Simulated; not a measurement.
# What other settings do to the phonons of AlInH6 (built on the sites of a database entry of AlH3), part 2 of 3

Which inputs matter for the phonons of AlInH6 (built on the sites of a database entry of AlH3), and which break the run?

DFT PBEsol, scalar-relativistic, plane waves, PAW.

So far. Step 2 (Modes at Γ): Before it was imposed, the acoustic sum rule was missed by 4.9e-5 eV/Å² and the charge sum rule by 0.0015 e. Small misses are needed for a sound result but don't prove that mesh and cutoff are converged. The lowest optical mode is real, 177 cm⁻¹.

The structure was built from a prototype and need not be the compound's stable phase.

## Step 3: Response at finite wavevector

Stability and thermal properties need the whole zone. Linear response on a 3×3×3 q mesh gives force constants as far as a supercell of that size would, and the tensors from the zone-centre run are typed in so that the long-range dipole term is interpolated apart.

File input.yaml:

```yaml
crystal:
  lattice:
    - [2.3028980635, 1.3295771717, 4.1594439441]
    - [-2.3028980635, 1.3295771717, 4.1594439441]
    - [0.0, -2.6591592788, 4.1594423665]
  atoms:
    - { symbol: Al, position: [0.0, 0.0, 0.0] }
    - { symbol: In, position: [0.5, 0.5, 0.5] }
    - { symbol: H, position: [0.9165814507, 0.6106356623, 0.2351242683] }
    - { symbol: H, position: [0.2351242683, 0.9165814507, 0.6106356623] }
    - { symbol: H, position: [0.6106356623, 0.2351242683, 0.9165814507] }
    - { symbol: H, position: [0.0834185493, 0.3893643377, 0.7648757317] }
    - { symbol: H, position: [0.7648757317, 0.0834185493, 0.3893643377] }
    - { symbol: H, position: [0.3893643377, 0.7648757317, 0.0834185493] }
kpoints:
  mp_grid: { grid: [9, 9, 9] }
hamiltonian:
  xc: pbesol
scf:
  occupations: { method: fixed }
output:
  eigenvalues: true
phonons:
  method: dfpt
  qmesh: [3, 3, 3]
  temperatures: { t_max: 1000, t_step: 50 }
  qpath:
    path:
      - [[0.0, 0.0, 0.0], [-0.5, -0.5, -0.5], [-0.5, -0.23478539, -0.76521461]]
      - [[-0.23478539, 0.23478539, -0.5], [0.0, 0.0, -0.5], [0.0, 0.0, 0.0], [0.0, 0.36739269, -0.36739269]]
      - [[-0.36739269, 0.0, -0.63260731], [-0.5, 0.0, -0.5], [0.0, 0.0, 0.0]]
    npoints: 10
  non_analytic_term:
    high_frequency_dielectric_tensor: [[5.8036, 0.0, 0.0], [0.0, 5.8036, 0.0], [0.0, 0.0, 6.2741]]
    born_effective_charges:
      - { species: Al, tensor: [[2.7103, 0.9782, 0.0], [-0.9782, 2.7103, 0.0], [0.0, 0.0, 3.1605]] }
      - { species: In, tensor: [[3.0851, -0.5825, 0.0], [0.5825, 3.0851, 0.0], [0.0, 0.0, 3.3148]] }
      - { species: H, tensor: [[-0.6754, -0.0634, -0.0143], [0.0685, -1.2565, -0.4893], [0.0509, -0.4914, -1.0792]] }
      - { species: H, tensor: [[-1.1089, -0.3189, 0.4309], [-0.187, -0.8229, 0.2323], [0.4001, 0.2898, -1.0792]] }
      - { species: H, tensor: [[-1.1134, 0.1844, -0.4166], [0.3163, -0.8184, 0.257], [-0.451, 0.2016, -1.0792]] }
      - { species: H, tensor: [[-0.6754, -0.0634, -0.0143], [0.0685, -1.2565, -0.4893], [0.0509, -0.4914, -1.0792]] }
      - { species: H, tensor: [[-1.1089, -0.3189, 0.4309], [-0.187, -0.8229, 0.2323], [0.4001, 0.2898, -1.0792]] }
      - { species: H, tensor: [[-1.1134, 0.1844, -0.4166], [0.3163, -0.8184, 0.257], [-0.451, 0.2016, -1.0792]] }
    source: "zone-centre run at this cell"
```

Command:

```console
> dft run input.yaml --threads 8 --pin off --max-ram 14336MiB --backend cpu --events-out ev --progress --plain --runs-dir out
```

Numbers of over 12 decimals in the logs are rounded to 6 here.

Output:

```text
Warning: phonons: the dynamical matrix that this run interpolates holds no multipole term above the dipole-dipole one, and a site of this crystal is no centre of inversion, so its interpolated transverse optical and acoustic branches and sound speeds can stay off near Gamma, and the density of states and the thermodynamics with them. What a run solves at a wave vector of phonons.qpoints, Gamma apart, where the deck admits one, is free of this, and under fd what a larger phonons.supercell samples
[...]
Crystal: 8 atoms, lattice volume = 76.414 Å³
Basis set: ecut = 420 eV, 1513 PW (Γ), exchange–correlation on 72×72×72 points (8 copies of the dense FFT grid, shifted against one another)
Bands: 19, of which v1, the nominal top of the filled ones, is band 11 counted from 1 (10 counted from 0)
Symmetry: 6 space group operations
k-points: 125 of 729
[...]
SCF iter   1: F=—  HF=-6142.452129 eV  |F-HF|=—  |Δ(HF+E_count)|=         —  Δρ=8.09e-3  dr2=4.10e-2  ethr=1.77e-3  ⟨swp⟩=4.9  Hψ=10716  notcnv=0  defer=735
[...]
SCF iter   8: F=-6142.438160 eV  HF=-6142.438160 eV  |F-HF|=9.09e-13  |Δ(HF+E_count)|=  1.61e-10  Δρ=6.57e-8  dr2=4.02e-12  ethr=1.00e-12  ⟨swp⟩=9.7  Hψ=17126  notcnv=0
SCF 1 converged in 8 iterations: F = -6142.438160 eV  dr2 = 4.02e-12
[...]
NSCF: frozen V_eff on 125 k-points
[...]
DFPT response loops at q = (0, 0, 0) (fractional): preconditioner auto → Resta (q_TF=auto, 2.217 Å⁻¹)  ε∞=11.0 (no band partly filled); β = 1.00, the filter's whole step (`scf.mixing.beta` (0.50) is not read by the response loops at its default; to damp them type it under 1.00, their step now; it binds the ground state too); Broyden in place of MSR1
[...]
SCF converged after 8 iterations
Free energy (F): -6142.438160 eV
[...]
Internal energy: -6142.438160 eV  (E = F + TS)
E sigma→0 (E₀):  -6142.438160 eV
Fermi energy:    3.193082 eV
[...]
--- Band table (eV; the first three rows and the last of 125) ---
  k-point 0: bands = [... 7 lower, 0.9880, 0.9880, 3.1931, 3.1931, 3.6847, 7.8957, 7.8957, 8.6482, ... 4 higher]
  k-point 1: bands = [... 7 lower, 0.5539, 0.9696, 2.9494, 3.0933, 4.0720, 7.6854, 7.9360, 8.8590, ... 4 higher]
  k-point 2: bands = [... 7 lower, 0.5172, 0.9462, 2.4283, 2.7748, 4.7494, 7.1641, 8.0174, 8.7516, ... 4 higher]
  k-point 124: bands = [... 7 lower, 0.7815, 1.1435, 2.1024, 2.2970, 6.7630, 7.2935, 9.3361, 9.8420, ... 4 higher]
--- Phonons (Γ-DFPT): 7 representative perturbations + reference (Σ response iterations 23) ---
  ASR residual: 6.157e-5 → 0.000e0 eV/Å²; symmetrization residual: 7.669e-5 eV/Å²
[...]
--- Phonons (arbitrary-q DFPT): 6 irreducible q on the 3×3×3 mesh ---
  q = [0.0000, 0.0000, 0.0000] (star 1, of the zone-centre solve; hermiticity 6.66e-6, symmetrization 3.33e-6): -0.00 -0.00 -0.00 177.17 177.17 228.77 452.16 455.14 455.14 521.69 521.69 743.44 784.85 791.72 791.72 899.68 942.37 942.37 1190.54 1190.54 1485.02 1528.50 1528.50 1771.14
  q = [0.0000, 0.0000, 0.3333] (star 6, 15 solved perturbations on 729 of 729 k-point pairs: no pair is spared here; hermiticity 2.50e-7, symmetrization 2.15e-12): 83.03 86.21 93.63 192.18 213.25 230.67 455.32 478.15 515.82 544.17 607.70 694.95 787.89 818.51 883.15 916.09 933.49 939.35 1313.21 1344.43 1455.79 1490.50 1698.46 1748.31
[...]
q = [0.3333, 0.3333, 0.3333] (star 2, 7 solved perturbations in 4143 linear systems a pass and spin channel, the states on 729 of 729 k-point pairs; hermiticity 1.15e-4, symmetrization 5.75e-5): 78.59 78.59 109.09 193.53 193.53 247.76 447.93 447.93 520.05 520.05 732.36 748.76 797.89 847.74 847.74 876.62 923.52 923.52 1294.53 1294.53 1472.07 1472.07 1698.18 1747.02
[...]
sum rule: each row above includes the acoustic sum rule's correction from the zone centre's row sums; it moved no ω² by more than (2.18 cm⁻¹)²
  mesh force constants: q→R imaginary residual 0.00e0; ASR residual 6.157e-5 → 0.000e0 eV/Å²; symmetrization residual 6.217e-15 eV/Å²
  interpolated dispersion: 74 rows × 24 modes
  density of states and harmonic sums: on the 18×18×18 q-mesh, interpolated from the force constants of a 3×3×3 supercell (with the dipole–dipole term of supplied tensors)
  largest difference from the sums on the solved wave vectors: F 2.68e-2 eV, S 3.67e-5 and C_V 9.20e-6 eV/K
  zero-point energy: 1.154994 eV/cell   skipped modes (ω ≤ 0): 3   left out of the sums: 2.14e-5 of the cell's modes: C_V's classical limit lies that fraction below 3 k_B per atom; for a crystal, a wire or a layer, F and S can be off by more, and a phonons.interpolated_qmesh denser along its periods is the remedy for the sampling
```

The job ended after 12 min (8 threads of Arm Neoverse V2, shared host; peak memory 2.5 GiB).

Numbers from this step:

| Item | Value |
| --- | --- |
| sum-rule residual before enforcement | 6.16e-5 eV/Å² |
| lowest frequency on the path | 0 cm⁻¹ |
| highest frequency on the path or at a solved wavevector | 1771 cm⁻¹ |
| mean frequency | 776.3 cm⁻¹ |
| Debye temperature (second moment) | 1722 K |
| logarithmic mean frequency | 557.9 cm⁻¹ |
| lowest mode on the q mesh (acoustic modes at Γ apart) | 58.86 cm⁻¹ |
| zero-point energy per atom | 144.4 meV |
| heat capacity at 300 K | 11.40 J/(mol atoms K) |
| vibrational entropy at 300 K | 11.53 J/(mol atoms K) |
| edges of the widest gap between branches, on path and mesh | 944.4, 1150 cm⁻¹ |

Frequencies (cm⁻¹) solved at each irreducible wavevector; negative means imaginary. Frequencies by wavevector, by row:

```csv
q in reciprocal lattice units,star,mode 1,mode 2,mode 3,mode 4,mode 22,mode 23,mode 24
0 0 0,1,0,0,0,177.2,1528,1528,1771
0 0 0.3333,6,83,86.2,93.6,192.2,1490,1698,1748
0 0.3333 0.3333,6,58.9,60.9,94.5,214.8,1540,1646,1737
0 0.3333 -0.3333,6,69.3,91,93.2,213.2,1530,1702,1706
0.3333 0.3333 0.3333,2,78.6,78.6,109.1,193.5,1472,1698,1747
0.3333 0.3333 -0.3333,6,69.6,86.2,97.4,215.2,1529,1701,1704
```

Symmetry leaves 6 wavevectors to solve. The lowest mode among them, the acoustic zeros apart, lies at q = (0, 0.333, 0.333) and is real, 58.9 cm⁻¹.

## Step 4: Test: Fermi-Dirac smearing 1 eV

The change under test: Fermi-Dirac smearing 1 eV. Smearing changes how the states near the Fermi level or the gap screen a displacement. Against the base run the input also has a 2×2×2 q mesh, no typed dielectric and Born tensors, a 10×10×10 k mesh and a cap on SCF iterations.

input.yaml, the sections that differ from step 3:

```yaml
kpoints:
  mp_grid: { grid: [10, 10, 10] }
scf:
  occupations: { method: fermi_dirac, width: 1.0 }
  max_iter: 80
phonons:
  method: dfpt
  qmesh: [2, 2, 2]
  temperatures: { t_max: 1000, t_step: 50 }
  qpath:
    path:
      - [[0.0, 0.0, 0.0], [-0.5, -0.5, -0.5], [-0.5, -0.23478539, -0.76521461]]
      - [[-0.23478539, 0.23478539, -0.5], [0.0, 0.0, -0.5], [0.0, 0.0, 0.0], [0.0, 0.36739269, -0.36739269]]
      - [[-0.36739269, 0.0, -0.63260731], [-0.5, 0.0, -0.5], [0.0, 0.0, 0.0]]
    npoints: 10
# crystal, hamiltonian, output: as in step 3
```

Output:

```text
[...]
band count auto-derived: 27 (N_el = 22.0; filled up to band 11; 19 by the electrons, moments and atoms)
[...]
Crystal: 8 atoms, lattice volume = 76.414 Å³
Basis set: ecut = 420 eV, 1513 PW (Γ), exchange–correlation on 72×72×72 points (8 copies of the dense FFT grid, shifted against one another)
Bands: 27, of which v1, the nominal top of the filled ones, is band 11 counted from 1 (10 counted from 0)
Symmetry: 6 space group operations
k-points: 172 of 1000
[...]
SCF iter   1: F=—  HF=-6143.451899 eV  |F-HF|=—  |Δ(HF+E_count)|=         —  Δρ=1.54e-2  dr2=1.40e-1  ethr=1.77e-3  ⟨swp⟩=6.1  Hψ=22798  notcnv=0
[...]
SCF iter  10: F=-6143.406252 eV  HF=-6143.406252 eV  |F-HF|=1.82e-12  |Δ(HF+E_count)|=  6.37e-12  Δρ=6.00e-8  dr2=5.86e-12  ethr=1.00e-12  ⟨swp⟩=5.3  Hψ=14959  notcnv=0
SCF 1 converged in 10 iterations: F = -6143.406252 eV  dr2 = 5.86e-12
[...]
iter 1 solved again at ethr=1.84e-6 eV; its pass at ethr=3.10e-3 eV (dr2=4.04e-4 eV) is discarded
SCF iter   1: F=—  HF=-6143.406253 eV  |F-HF|=—  |Δ(HF+E_count)|=         —  Δρ=7.12e-7  dr2=2.69e-10  ethr=1.84e-6  ⟨swp⟩=2.3  Hψ=32617  notcnv=0
eigensolver tolerance schedule: the retry pair's looser diagonalisation over-reported the residual by 1505545.46 of it (diagonalisation noise at an unbounded share of the residual, at the tolerance the schedule requests for it); recorded, not acted on — ethr = c·dr2/N_el stays at c = 1.0e-1
[...]
SCF iter   2: F=—  HF=-6143.406252 eV  |F-HF|=—  |Δ(HF+E_count)|=   9.92e-7  Δρ=3.83e-7  dr2=5.62e-11  ethr=1.22e-12  ⟨swp⟩=5.0  Hψ=14078  notcnv=0
[...]
SCF iter   4: F=-6143.406252 eV  HF=-6143.406252 eV  |F-HF|=1.82e-12  |Δ(HF+E_count)|=  3.64e-12  Δρ=1.03e-7  dr2=5.31e-12  ethr=1.00e-12  ⟨swp⟩=3.2  Hψ=15796  notcnv=0
SCF 2 converged in 4 iterations: F = -6143.406252 eV  dr2 = 5.31e-12
Bands: 19, of which v1, the nominal top of the filled ones, is band 11 counted from 1 (10 counted from 0)
k-points: 504 of 1000 (irreducible under 1 space group operation, time reversal used)
[...]
SCF iter   8: F=-6142.438139 eV  HF=-6142.438139 eV  |F-HF|=3.64e-12  |Δ(HF+E_count)|=  1.46e-10  Δρ=7.45e-8  dr2=4.10e-12  ethr=1.00e-12  ⟨swp⟩=7.7  Hψ=44811  notcnv=0
SCF 3 converged in 8 iterations: F = -6142.438139 eV  dr2 = 4.10e-12
[...]
WARN: eigensolver did not converge in 6 slots of this pass, the one above among them; of largest residual over every band (k=40): 1 band(s) unlocked (lowest unlocked band 26, counted from 0; max residual 3.98e-5 eV among the unlocked bands, 3.98e-5 eV over every band); of lowest unlocked band (k=39): band 26
[...]
SCF converged after 10 iterations
Free energy (F): -6143.406252 eV
[...]
Internal energy: -6140.564107 eV  (E = F + TS)
E sigma→0 (E₀):  -6141.985179 eV
Entropy (-TS):   -2.842145 eV (-355.268 meV/atom)
Fermi energy:    4.498908 eV
[...]
--- Band table (eV; the first three rows and the last of 172) ---
  k-point 0: bands = [... 7 lower, 0.9299, 0.9299, 3.1153, 3.1153, 3.7234, 7.8974, 7.8974, 8.6211, ... 12 higher]
  k-point 1: bands = [... 7 lower, 0.5590, 0.9145, 2.9176, 3.0368, 4.0377, 7.7234, 7.9225, 8.8959, ... 12 higher]
  k-point 2: bands = [... 7 lower, 0.4278, 0.8902, 2.4703, 2.7849, 4.6369, 7.2840, 7.9721, 8.7034, ... 12 higher]
  k-point 171: bands = [... 7 lower, 1.5759, 1.5759, 1.7527, 1.7527, 6.5650, 6.9517, 9.6608, 9.6608, ... 12 higher]
[...]
ASR residual: 1.249e-4 → 0.000e0 eV/Å²; symmetrization residual: 6.058e-5 eV/Å²
[...]
Unit cell's response to a homogeneous field, on a k mesh of 10×10×10: 2 representative field directions (Σ response iterations 17)
  ε∞ (high-frequency dielectric tensor):
        5.798022     0.000001     0.000000
       -0.000001     5.798022    -0.000000
       -0.000000    -0.000000     6.268678
  ε⁰ (static dielectric tensor): not given — the deck does not say what the cell's rigid motions are, and on a molecule in a box or a wire the rigid rotations would enter the sum over the modes at Γ. For a crystal or a slab, whose only rigid motions are the translations, set phonons.rigid_motions: translations.
  Born effective charges Z* (e; rows j = field, columns β = displacement):
    site 0:
         2.70920    0.97837    0.00000
        -0.97837    2.70920   -0.00000
        -0.00000   -0.00000    3.15997
    site 1:
         3.08438   -0.58248   -0.00000
         0.58248    3.08438   -0.00000
         0.00000   -0.00000    3.31441
    site 2:
        -0.67523   -0.06345   -0.01426
         0.06851   -1.25596   -0.48914
         0.05090   -0.49125   -1.07906
    site 3:
        -1.10858   -0.31871    0.43074
        -0.18675   -0.82261    0.23223
         0.39999    0.28971   -1.07906
    site 4:
        -1.11297    0.18421   -0.41648
         0.31617   -0.81822    0.25692
        -0.45089    0.20154   -1.07906
    site 5:
        -0.67523   -0.06345   -0.01426
         0.06851   -1.25596   -0.48914
         0.05090   -0.49125   -1.07906
    site 6:
        -1.10858   -0.31871    0.43074
        -0.18675   -0.82261    0.23223
         0.39999    0.28971   -1.07906
    site 7:
        -1.11297    0.18421   -0.41648
         0.31617   -0.81822    0.25692
        -0.45089    0.20154   -1.07906
  Z* charge neutrality: 1.725e-5 e pre-enforcement
  k-mesh period / interband length: 46.1 Å / 2.18 Å = 21.17 at k = (0.0000, 0.0000, 0.0000), direct gap 0.492 eV — 14 or more, which is no proof of convergence
  optical modes at Γ without the LO–TO term, one row a degenerate level:
      ω (cm⁻¹)  modes    IR ((D/Å)²/amu)
        155.79      2            12.5470
        189.92      1             5.6722
        357.08      2             0.0000
        405.17      1            76.3162
        432.91      2            44.4106
        659.38      1             0.0000
        710.22      1             0.0000
        746.79      2            98.0908
        820.57      1             0.0030
        854.58      2             0.0000
       1287.74      2             0.0000
       1448.19      1           122.1503
       1495.00      2           176.4170
[...]
optical modes at Γ + LO–TO along q̂ = [1.0000, 0.0000, 0.0000]:
      ω (cm⁻¹)  modes    IR ((D/Å)²/amu)
[...]
optical modes at Γ + LO–TO along q̂ = [0.0000, 1.0000, 0.0000]:
      ω (cm⁻¹)  modes    IR ((D/Å)²/amu)
[...]
optical modes at Γ + LO–TO along q̂ = [0.0000, 0.0000, 1.0000]:
      ω (cm⁻¹)  modes    IR ((D/Å)²/amu)
[...]
357.08      2             0.0000
        432.91      2            44.4106
        658.14      1            44.4441
        659.38      1             0.0000
        710.22      1             0.0000
        746.79      2            98.0908
        820.59      1             0.0065
        854.58      2             0.0000
       1287.74      2             0.0000
       1495.00      2           176.4170
       1642.19      1             0.0000
       1652.56      1           159.3576
--- Phonons (arbitrary-q DFPT): 4 irreducible q on the 2×2×2 mesh ---
[...]
interpolated dispersion: 74 rows × 24 modes
[...]
```

Elapsed: 9.8 min, on 8 threads; peak memory 2.7 GiB; 76 min of CPU time.

The run finished. A setting was moved off its sound value on purpose, so it serves as a test and not as the result.

The fault put into the input: a smearing of electronvolts.

(Part 2 of 3 ends here.)

[Logs are printed without paths, hosts, clocks, repeated set-up lines and the standing remarks that a program may print on its own settings, such as how far it seeks lower states.]

[Hosts, paths, dates, database ids (printed as entryN), source tags and the programs' standing remarks are cut or masked in the printed files.]
